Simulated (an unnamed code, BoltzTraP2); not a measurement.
# Band extrema and thermoelectric coefficients of CsKF2 (invented, alpha-NaFeO2 type), part 2 of 4

Aim: where do the bands of CsKF2 (invented, alpha-NaFeO2 type) have their extrema, how heavy are electrons and holes, and what Seebeck coefficient follows?

unnamed code; DFT PBE, scalar-relativistic, plane waves, PAW.

So far, gap on the ground-state mesh (eV): step 2 (a first look on a coarse mesh) 5.55; step 3 (relaxing cell and atoms) 5.63.

### 4. Relaxation

Band edges move by tens of meV for each per cent of volume, so cell and ions are relaxed before anything is read from the bands.

Input file input.yaml:

```yaml
crystal:
  lattice:
    - [2.0382231112, 1.1767686619, 6.6745024478]
    - [-2.0382231112, 1.1767686619, 6.6745024478]
    - [0.0, -2.3535373239, 6.6745024478]
  atoms:
    - { symbol: K, position: [1.0, 0.0, 0.0] }
    - { symbol: Cs, position: [0.5, 0.5, 0.5] }
    - { symbol: F, position: [0.2592262873, 0.2592262873, 0.2592262873] }
    - { symbol: F, position: [0.7407737127, 0.7407737127, 0.7407737127] }
kpoints:
  mp_grid: { grid: [9, 9, 9] }
hamiltonian:
  xc: pbe
scf:
  occupations: { method: gaussian, width: 0.02 }
output:
  forces: true
  stress: true
  eigenvalues: true
  write_density: true
  write_potential: true
  elf: true
  volumetric_format: npy
relax:
  adjacent_minimum: "off"
  f_tol: 0.005
  max_steps: 80
  cell: { stress_tol: 0.05 }
```

The run is started by

```console
> dft run input.yaml --threads 2 --pin off --max-ram 5120MiB --backend cpu --events-out ev --progress --plain --runs-dir out
```

Numbers of over 12 decimals in the logs are rounded to 6 here.

Output:

```text
[...]
Crystal: 4 atoms, lattice volume = 96.053 Å³
Basis set: ecut = 420 eV, 1901 PW (Γ), FFT grids on a1−a2, a2, −a2+a3, exchange–correlation on 60×96×60 points (8 copies of the dense FFT grid, shifted against one another)
Bands: 20, of which v1, the nominal top of the filled ones, is band 16 counted from 1 (15 counted from 0)
Symmetry: 12 space group operations
[...]
k-points: 85 of 729
[...]
SCF iter   1: F=—  HF=-8830.338705 eV  |F-HF|=—  |Δ(HF+E_count)|=         —  Δρ=4.06e-4  dr2=9.53e-5  ethr=1.77e-3  ⟨swp⟩=7.4  Hψ=9392  notcnv=0
[...]
SCF iter   6: F=-8830.338487 eV  HF=-8830.338487 eV  |F-HF|=9.82e-9  |Δ(HF+E_count)|=   1.44e-7  Δρ=3.77e-6  dr2=1.21e-8  ethr=3.13e-10  ⟨swp⟩=6.4  Hψ=11020  notcnv=0
SCF 1 converged in 6 iterations: F = -8830.338487 eV  dr2 = 1.21e-8
[...]
relax step   1: F+E_penalty+E_count = -8830.33848690 eV  Δ(F+E_penalty+E_count) = +0.000e0 eV  max|allowed force component| = 5.868e-3 eV/Å  Δτ_max = 0.0000 Å  P = +0.045 GPa  Ω = 96.053 Å³  (6 SCF iters, dr2 threshold 1.00e-7 eV, accepted)
Crystal: 4 atoms, lattice volume = 96.252 Å³
[...]
SCF iter   5: F=-8830.338363 eV  HF=-8830.338363 eV  |F-HF|=8.40e-10  |Δ(HF+E_count)|=   7.19e-8  Δρ=4.29e-6  dr2=1.92e-8  ethr=1.67e-10  ⟨swp⟩=8.2  Hψ=11682  notcnv=0
SCF 2 converged in 5 iterations: F = -8830.338363 eV  dr2 = 1.92e-8
relax step   2: F+E_penalty+E_count = -8830.33836292 eV  Δ(F+E_penalty+E_count) = +1.240e-4 eV  max|allowed force component| = 8.863e-3 eV/Å  Δτ_max = 0.0049 Å  P = -0.000 GPa  Ω = 96.252 Å³  energy of the carried Pulay correction = -3.073e-4 eV  (5 SCF iters, dr2 threshold 5.34e-8 eV, accepted)
Crystal: 4 atoms, lattice volume = 96.341 Å³
[...]
SCF iter   6: F=-8830.338243 eV  HF=-8830.338243 eV  |F-HF|=1.20e-10  |Δ(HF+E_count)|=   2.73e-9  Δρ=4.39e-7  dr2=2.24e-10  ethr=1.53e-11  ⟨swp⟩=6.0  Hψ=8616  notcnv=0
SCF 3 converged in 6 iterations: F = -8830.338243 eV  dr2 = 2.24e-10
relax step   3: F+E_penalty+E_count = -8830.33824347 eV  Δ(F+E_penalty+E_count) = +1.195e-4 eV  max|allowed force component| = 6.159e-3 eV/Å  Δτ_max = 0.0037 Å  P = -0.039 GPa  Ω = 96.341 Å³  energy of the carried Pulay correction = -4.450e-4 eV  (6 SCF iters, dr2 threshold 4.91e-9 eV, accepted)
[...]
relax step   4: F+E_penalty+E_count = -8830.33841118 eV  Δ(F+E_penalty+E_count) = -1.677e-4 eV  max|allowed force component| = 5.384e-5 eV/Å  Δτ_max = 0.0014 Å  P = -0.007 GPa  Ω = 96.247 Å³  energy of the carried Pulay correction = -2.998e-4 eV  (5 SCF iters, dr2 threshold 2.37e-9 eV, accepted)
[...]
SCF iter   1: F=—  HF=-8830.338729 eV  |F-HF|=—  |Δ(HF+E_count)|=         —  Δρ=2.95e-5  dr2=1.13e-7  ethr=1.00e-6  ⟨swp⟩=3.1  Hψ=13273  notcnv=0
eigensolver tolerance schedule: the retry pair's looser diagonalisation over-reported the residual by 2826.46 of it (diagonalisation noise at 10.44 of the residual, at the tolerance the schedule requests for it); recorded, not acted on — ethr = c·dr2/N_el stays at c = 1.0e-1
[...]
SCF iter   2: F=—  HF=-8830.338750 eV  |F-HF|=—  |Δ(HF+E_count)|=   2.11e-5  Δρ=1.37e-5  dr2=3.09e-8  ethr=3.54e-10  ⟨swp⟩=3.0  Hψ=3583  notcnv=0
[...]
SCF iter   5: F=-8830.338751 eV  HF=-8830.338751 eV  |F-HF|=2.73e-11  |Δ(HF+E_count)|=  6.18e-11  Δρ=2.39e-7  dr2=3.90e-11  ethr=1.00e-12  ⟨swp⟩=5.4  Hψ=7668  notcnv=0
SCF 5 converged in 5 iterations: F = -8830.338751 eV  dr2 = 3.90e-11
relax step   5: F+E_penalty+E_count = -8830.33875105 eV  Δ(F+E_penalty+E_count) = -3.399e-4 eV  max|allowed force component| = 4.834e-5 eV/Å  Δτ_max = 0.0000 Å  P = +0.000 GPa  Ω = 96.247 Å³  stress off target by 2.03e-2 GPa  SCF on the basis re-selected at this cell (its energy is not comparable with the rows above)  (5 SCF iters)
[...]
SCF converged after 5 iterations
Free energy (F): -8830.338751 eV
[...]
Internal energy: -8830.338751 eV  (E = F + TS)
E sigma→0 (E₀):  -8830.338751 eV
Fermi energy:    4.788663 eV
[...]
--- Forces (eV/Å), atoms counted from 1 ---
  atom   1  K     -0.00000000    -0.00000000     0.00000000
  atom   2  Cs     0.00000000     0.00000000     0.00000000
  atom   3  F      0.00000000     0.00000000    -0.00004834
  atom   4  F     -0.00000000    -0.00000000     0.00004834
  max |Σ_I F_I| component: 1.08e-19 eV/Å
--- Stress (GPa, compression-positive) ---
       -0.009835       0.000000       0.000000
        0.000000      -0.009835      -0.000000
        0.000000      -0.000000       0.020273
  P = ⅓ Tr σ = 0.0002 GPa (0.002 kbar)
--- Band table (eV; the first three rows and the last of 85) ---
  k-point 0: bands = [... 12 lower, 1.5525, 1.8752, 1.8752, 1.9344, 7.6026, 9.1217, 10.8462, 10.8462]
  k-point 1: bands = [... 12 lower, 1.6204, 1.7719, 1.8668, 1.9113, 7.9269, 9.2935, 10.4362, 11.0897]
  k-point 2: bands = [... 12 lower, 1.6051, 1.8125, 1.8489, 1.8711, 8.6708, 9.3957, 10.2764, 11.5679]
  k-point 84: bands = [... 12 lower, 1.6394, 1.7883, 1.7922, 1.8508, 8.7242, 9.4133, 10.1234, 10.3659]
--- Relaxed structure (4 steps of the walk, 4 accepted, 1 SCFs on fresh bases) ---
[...]
cell:  # Å, volume = 96.2473 Å³
    - [2.035604, 1.175257, 6.705191]
    - [-2.035604, 1.175257, 6.705191]
    - [0, -2.350514, 6.705191]
  atoms:
    - { symbol: K, position: [1.0, 0.0, 0.0] }
    - { symbol: Cs, position: [0.500000, 0.500000, 0.500000] }
    - { symbol: F, position: [0.259093, 0.259093, 0.259093] }
    - { symbol: F, position: [0.740907, 0.740907, 0.740907] }
```

The job ended after 19 s (2 threads of Intel Xeon Platinum 8488C (Sapphire Rapids), shared host; peak memory 0.53 GiB).

The steps of the relaxation:

```csv
step,energy less that of the first step (eV),largest force component (eV/Å),pressure (GPa),volume (Å³)
1,0.0000,0.0059,0.05,96.05
2,0.0001,0.0089,0.00,96.25
3,0.0002,0.0062,-0.04,96.34
4,0.0001,0.0001,-0.01,96.25
5*,-0.0003,0.0000,0.00,96.25
```

Relaxation steps marked * repeat the geometry before them on a plane-wave basis chosen anew for their cell, so energy and pressure can jump there.

The run keeps the 12 symmetry operations that it works with, so distortions that break them were not tested.

```csv
"conventional cell, symmetrised",before,after,change
a (Å),4.076,4.071,-0.1 %
b (Å),4.076,4.071,-0.1 %
c (Å),20.024,20.116,+0.5 %
volume (Å³/atom),24.01,24.06,+0.2 %
```

Final coordinates:

```xyz
4
Lattice="2.0356 1.1753 6.7052 -2.0356 1.1753 6.7052 0.0000 -2.3505 6.7052" Properties=species:S:1:pos:R:3 pbc="T T T"
K     2.0356    1.1753    6.7052
Cs    0.0000    0.0000   10.0578
F     0.0000    0.0000    5.2118
F     0.0000    0.0000   14.9038
```

Numbers from this step:

- free energy: -8830.3388 eV
- pressure: 2.01e-4 GPa
- energy per atom: -2207.5847 eV
- volume per atom: 24.06 Å³
- VBM k: 0, 0, 0.4444
- direct gap on the ground-state mesh: 5.668 eV

ELF in the ac plane of the conventional cell at fractional y = 0.000, with atoms of K and Cs and F within 0.2 Å of it. It is the smooth field of the valence electrons, not physical close to the nuclei.

Ten even steps from '_' (0.00) to '@' (0.86), each cell a mean:
```
@@@@%%++..__________--##@@@@
--::..____..::--::..____..--
__________..........________
______::++####%%##**==..____
::..__..--**%%%%##++::....::
%%%%##==..__......__::++##%%
%%%%%%++::__________--##%%%%
====::____..----::____..--==
____________......__________
..________..::::::..________
%%%%**==..__........::++##%%
--++@@@@##--____..++@@@@##==
++##@@@@**--____..==%%@@%%**
##**==::....::::..__..--++##
__________........__________
__________..::::..__________
**++--..__..::::::____::==**
##%%%%**::__________==##@@%%
####++--....::--::....==**##
..____::==##%%@@%%**--..__..
______::==++******++--..____
____________......__________
++==::____..::--::..__..--++
%%@@@@##::__________==%%@@@@
```
Columns run along a (4.1 Å), rows up along c (20.1 Å), edges of the conventional cell, whose origin can differ from the input's. Atoms in or near the plane, at fractional coordinates: K at (0.00, 0.00), Cs at (0.00, 0.50), F at (0.00, 0.26), F at (0.00, 0.74).

Electrostatic potential energy in the ac plane of the conventional cell at fractional y = 0.000, with atoms of K and Cs and F within 0.2 Å of it. With pseudopotentials it is smooth inside the atoms' cores, unlike the true potential.

Ten even steps from '0' (-29 eV) to '9' (9 eV), each cell a mean:
```
11478999998631
88999999999988
99999999999999
99988877788999
99998877789999
35899999999964
12799999999951
99999988899999
99999998999999
99999999999999
66789999999876
32247899986322
22357899986422
77899999999887
99999999999999
99999988899999
99999988899999
01699999999930
56999999999986
99998877788999
99998877888999
99999999999999
78899999999987
00278999998510
```
Columns run along a (4.1 Å; values clipped at the 3rd and 97th percentile), rows up along c (20.1 Å), edges of the conventional cell, whose origin can differ from the input's. Atoms in or near the plane, at fractional coordinates: K at (0.00, 0.00), Cs at (0.00, 0.50), F at (0.00, 0.26), F at (0.00, 0.74).

Valence density in the ac plane of the conventional cell at fractional y = 0.000, with atoms of K and Cs and F within 0.2 Å of it. It is the smooth field of the valence electrons, not physical close to the nuclei.

Values in units of 1e0 e/Å³, 24 rows by 14 columns, each cell a mean:
```
2.8 2.3 1.2 0.4 0.1 0.0 0.0 0.0 0.0 0.1 0.2 0.6 1.6 2.6
0.1 0.1 0.1 0.0 0.0 0.1 0.1 0.1 0.1 0.1 0.0 0.0 0.1 0.1
0.0 0.0 0.0 0.0 0.1 0.1 0.1 0.1 0.1 0.1 0.0 0.0 0.0 0.0
0.0 0.0 0.0 0.1 0.1 0.2 0.3 0.3 0.3 0.2 0.1 0.0 0.0 0.0
0.1 0.1 0.1 0.1 0.1 0.2 0.3 0.3 0.2 0.2 0.1 0.1 0.1 0.1
4.6 2.6 0.8 0.2 0.1 0.1 0.0 0.0 0.0 0.1 0.1 0.4 1.3 3.5
7.5 4.2 1.2 0.3 0.1 0.0 0.0 0.0 0.0 0.0 0.1 0.5 2.1 5.8
0.2 0.2 0.1 0.1 0.1 0.1 0.1 0.1 0.1 0.1 0.0 0.1 0.1 0.2
0.0 0.0 0.0 0.0 0.0 0.1 0.1 0.1 0.1 0.1 0.0 0.0 0.0 0.0
0.0 0.0 0.0 0.0 0.0 0.1 0.1 0.1 0.1 0.1 0.0 0.0 0.0 0.0
0.5 0.4 0.3 0.2 0.1 0.1 0.1 0.1 0.1 0.1 0.1 0.2 0.3 0.5
0.5 0.8 1.0 0.7 0.3 0.1 0.0 0.0 0.1 0.2 0.4 0.9 1.0 0.7
0.8 0.9 0.9 0.6 0.2 0.1 0.0 0.0 0.1 0.1 0.4 0.8 1.0 0.8
0.3 0.3 0.2 0.1 0.1 0.1 0.1 0.1 0.1 0.1 0.1 0.1 0.2 0.3
0.0 0.0 0.0 0.0 0.0 0.1 0.1 0.1 0.1 0.1 0.0 0.0 0.0 0.0
0.0 0.0 0.0 0.0 0.0 0.1 0.1 0.1 0.1 0.1 0.0 0.0 0.0 0.0
0.5 0.3 0.2 0.1 0.1 0.1 0.1 0.1 0.1 0.1 0.1 0.1 0.2 0.4
9.5 5.2 1.5 0.3 0.1 0.0 0.0 0.0 0.0 0.1 0.1 0.6 2.6 7.3
2.4 1.4 0.5 0.2 0.1 0.1 0.1 0.1 0.1 0.1 0.1 0.3 0.8 1.9
0.0 0.0 0.1 0.1 0.1 0.2 0.3 0.3 0.3 0.2 0.1 0.1 0.0 0.0
0.0 0.0 0.0 0.1 0.1 0.2 0.3 0.3 0.2 0.2 0.1 0.0 0.0 0.0
0.0 0.0 0.0 0.0 0.0 0.1 0.1 0.1 0.1 0.1 0.0 0.0 0.0 0.0
0.3 0.2 0.1 0.1 0.0 0.1 0.1 0.1 0.1 0.1 0.0 0.1 0.2 0.3
3.5 2.9 1.6 0.5 0.1 0.0 0.0 0.0 0.0 0.1 0.2 0.8 2.1 3.3
```
Columns run along a (4.1 Å), rows up along c (20.1 Å), edges of the conventional cell, whose origin can differ from the input's. Atoms in or near the plane, at fractional coordinates: K at (0.00, 0.00), Cs at (0.00, 0.50), F at (0.00, 0.26), F at (0.00, 0.74).

### 5. Tight relaxation

The runs that follow take small differences, which need a base closer to rest than an ordinary relaxation gives.

Input file input.yaml:

```yaml
crystal:
  lattice:
    - [2.0356044534, 1.1752567791, 6.7051907742]
    - [-2.0356044534, 1.1752567791, 6.7051907742]
    - [0.0, -2.3505135582, 6.7051907742]
  atoms:
    - { symbol: K, position: [1.0, 0.0, 0.0] }
    - { symbol: Cs, position: [0.5, 0.5, 0.5] }
    - { symbol: F, position: [0.2590929265, 0.2590929265, 0.2590929265] }
    - { symbol: F, position: [0.7409070735, 0.7409070735, 0.7409070735] }
kpoints:
  mp_grid: { grid: [9, 9, 9] }
hamiltonian:
  xc: pbe
scf:
  occupations: { method: fixed }
output:
  forces: true
  stress: true
  eigenvalues: true
relax:
  adjacent_minimum: "off"
  f_tol: 0.001
  max_steps: 60
  cell: { stress_tol: 0.01 }
```

Output:

```text
[...]
Crystal: 4 atoms, lattice volume = 96.247 Å³
Basis set: ecut = 420 eV, 1889 PW (Γ), FFT grids on a1−a3, a2−a3, a3, exchange–correlation on 60×60×96 points (8 copies of the dense FFT grid, shifted against one another)
Bands: 20, of which v1, the nominal top of the filled ones, is band 16 counted from 1 (15 counted from 0)
Symmetry: 12 space group operations
[...]
--- Relaxed structure (2 steps of the walk, 2 accepted, 1 SCFs on fresh bases) ---
[...]
cell:  # Å, volume = 96.2483 Å³
    - [2.035071, 1.174949, 6.708774]
    - [-2.035071, 1.174949, 6.708774]
    - [0, -2.349897, 6.708774]
  atoms:
    - { symbol: K, position: [1.000000, 0.0, 5.551115123125783e-17] }
    - { symbol: Cs, position: [0.5, 0.5, 0.5] }
    - { symbol: F, position: [0.259086, 0.259086, 0.259086] }
    - { symbol: F, position: [0.740914, 0.740914, 0.740914] }
[key lines of the parts left out:]
SCF converged after 6 iterations
Free energy (F): -8830.338751 eV
Fermi energy:    1.973871 eV
P = ⅓ Tr σ = -0.0001 GPa (-0.001 kbar)
```

The job ended after 12 s (2 threads; peak memory 0.54 GiB; 23 s of CPU time).

Little changed from the start: no atom moved by 0.005 Å and no cell edge by 0.1 %.

This step gave:

```yaml
pressure: -1.18e-4 GPa
gap_on_the_ground_state_mesh: 5.629 eV
```

### 6. Bands over the whole zone

A mesh of 18×18×18 points at fixed density shows where the extrema lie and feeds the interpolation.

Input file input.yaml:

```yaml
crystal:
  lattice:
    - [2.0350709068, 1.1749487358, 6.7087737481]
    - [-2.0350709068, 1.1749487358, 6.7087737481]
    - [0.0, -2.3498974717, 6.7087737481]
  atoms:
    - { symbol: K, position: [1.0, 0.0, 0.0] }
    - { symbol: Cs, position: [0.5, 0.5, 0.5] }
    - { symbol: F, position: [0.2590858257, 0.2590858257, 0.2590858257] }
    - { symbol: F, position: [0.7409141743, 0.7409141743, 0.7409141743] }
kpoints:
  mp_grid: { grid: [9, 9, 9] }
  band_path:
    path:
      - [[0.0, 0.0, 0.0], [0.5, 0.5, 0.5], [0.81288489, 0.18711511, 0.5]]
      - [[0.5, -0.18711511, 0.18711511], [0.5, 0.0, 0.0], [0.0, 0.0, 0.0], [0.34355756, -0.34355756, 0.0]]
      - [[0.65644244, 0.0, 0.34355756], [0.5, 0.0, 0.5], [0.0, 0.0, 0.0]]
    npoints: 8
hamiltonian:
  xc: pbe
scf:
  occupations: { method: gaussian, width: 0.01 }
  n_extra_bands: 10
output:
  eigenvalues: true
  boltztrap: { nscf_kmesh: [18, 18, 18] }
checkpoint:
  read: start.run
  write: ck
  compress: false
  write_wavefunctions: false
  write_every: 100000
```

Output:

```text
Warning: checkpoint.read: basis.xc_grid differs: saved 2, current 1 (points along each axis for each point of the dense box; where the key is left out runs that use forces, runs that use the stress, dielectric runs by a finite field, finite-displacement phonons, runs of phonons.displacement_patterns under a GGA or a meta-GGA, phonons by method: dfpt, dielectric runs by the response, runs on support functions, runs on [...]
[...]
Crystal: 4 atoms, lattice volume = 96.248 Å³
Basis set: ecut = 420 eV, 1889 PW (Γ), FFT grids on a1−a3, a2−a3, a3
Bands: 26, of which v1, the nominal top of the filled ones, is band 16 counted from 1 (15 counted from 0)
Symmetry: 12 space group operations
[...]
k-points: 85 of 729
[...]
SCF iter   3: F=-8830.338905 eV  HF=-8830.338905 eV  |F-HF|=2.31e-10  |Δ(HF+E_count)|=  7.68e-10  Δρ=1.03e-6  dr2=5.40e-10  ethr=1.06e-11  ⟨swp⟩=1.0  Hψ=5302  notcnv=0
SCF 1 converged in 3 iterations: F = -8830.338905 eV  dr2 = 5.40e-10
[...]
NSCF: frozen V_eff on 59 k-points
[...]
SCF converged after 3 iterations
Free energy (F): -8830.338905 eV
[...]
Internal energy: -8830.338905 eV  (E = F + TS)
E sigma→0 (E₀):  -8830.338905 eV
Fermi energy:    4.788265 eV
[...]
--- Band table (eV; the first three rows and the last of 85) ---
  k-point 0: bands = [... 12 lower, 1.5532, 1.8752, 1.8752, 1.9341, 7.6026, 9.1194, 10.8470, 10.8470, ... 6 higher]
  k-point 1: bands = [... 12 lower, 1.6209, 1.7719, 1.8669, 1.9112, 7.9272, 9.2916, 10.4363, 11.0908, ... 6 higher]
  k-point 2: bands = [... 12 lower, 1.6057, 1.8124, 1.8488, 1.8710, 8.6712, 9.3945, 10.2766, 11.5653, ... 6 higher]
  k-point 84: bands = [... 12 lower, 1.6399, 1.7884, 1.7924, 1.8509, 8.7228, 9.4117, 10.1222, 10.3656, ... 6 higher]
```

The job ended after 22 s (2 threads; peak memory 0.9 GiB).

Numbers from this step:

```
free energy : -8830.3389 eV
```

The electronic bands at the labelled points (eV, zero at the Fermi level of the run; v1 is the highest filled band, c1 the lowest empty one):

```csv
point,v4,v3,v2,v1,c1,c2,c3,c4
Γ,-3.23,-2.91,-2.91,-2.85,2.81,4.33,6.06,6.06
halfway,-3.19,-2.96,-2.96,-2.96,3.18,4.35,6.14,6.14
T,-3.08,-3.08,-3.07,-3.07,3.66,4.56,5.32,6.23
halfway,-3.12,-3.07,-2.86,-2.85,4.48,4.90,5.31,5.43
H2,-3.19,-2.97,-2.86,-2.86,4.82,5.51,5.84,6.60
jump to H0,-3.19,-2.97,-2.86,-2.86,4.82,5.51,5.84,6.60
halfway,-3.21,-2.90,-2.88,-2.85,4.46,5.82,5.90,6.47
L,-3.14,-3.08,-2.96,-2.82,3.76,5.67,6.16,6.50
halfway,-3.17,-2.95,-2.94,-2.91,4.06,4.55,5.63,6.69
Γ,-3.23,-2.91,-2.91,-2.85,2.81,4.33,6.06,6.06
halfway,-3.16,-2.96,-2.93,-2.90,4.52,4.80,5.23,6.69
S0,-3.20,-2.94,-2.86,-2.85,4.91,5.58,5.70,6.79
jump to S2,-3.20,-2.94,-2.86,-2.85,4.91,5.58,5.70,6.79
halfway,-3.20,-2.95,-2.87,-2.83,3.94,5.44,5.99,6.67
F,-3.23,-2.88,-2.86,-2.81,3.48,5.32,5.62,7.41
halfway,-3.12,-3.10,-3.02,-2.95,4.04,4.65,5.61,6.51
Γ,-3.23,-2.91,-2.91,-2.85,2.81,4.33,6.06,6.06
```

On this path the gap is indirect, 5.62 eV, with the valence top at F and the conduction bottom at Γ. The least direct gap is 5.67 eV.

(Continued in part 3 of 4.)

[Launcher and loader lines and one remark on files are left out of these logs.]

[Logs are printed without paths, hosts, clocks, repeated set-up lines and the standing remarks that a program may print on its own settings, such as how far it seeks lower states.]

[Hosts, paths, dates, database ids (printed as entryN), source tags and the programs' standing remarks are cut or masked in the printed files.]
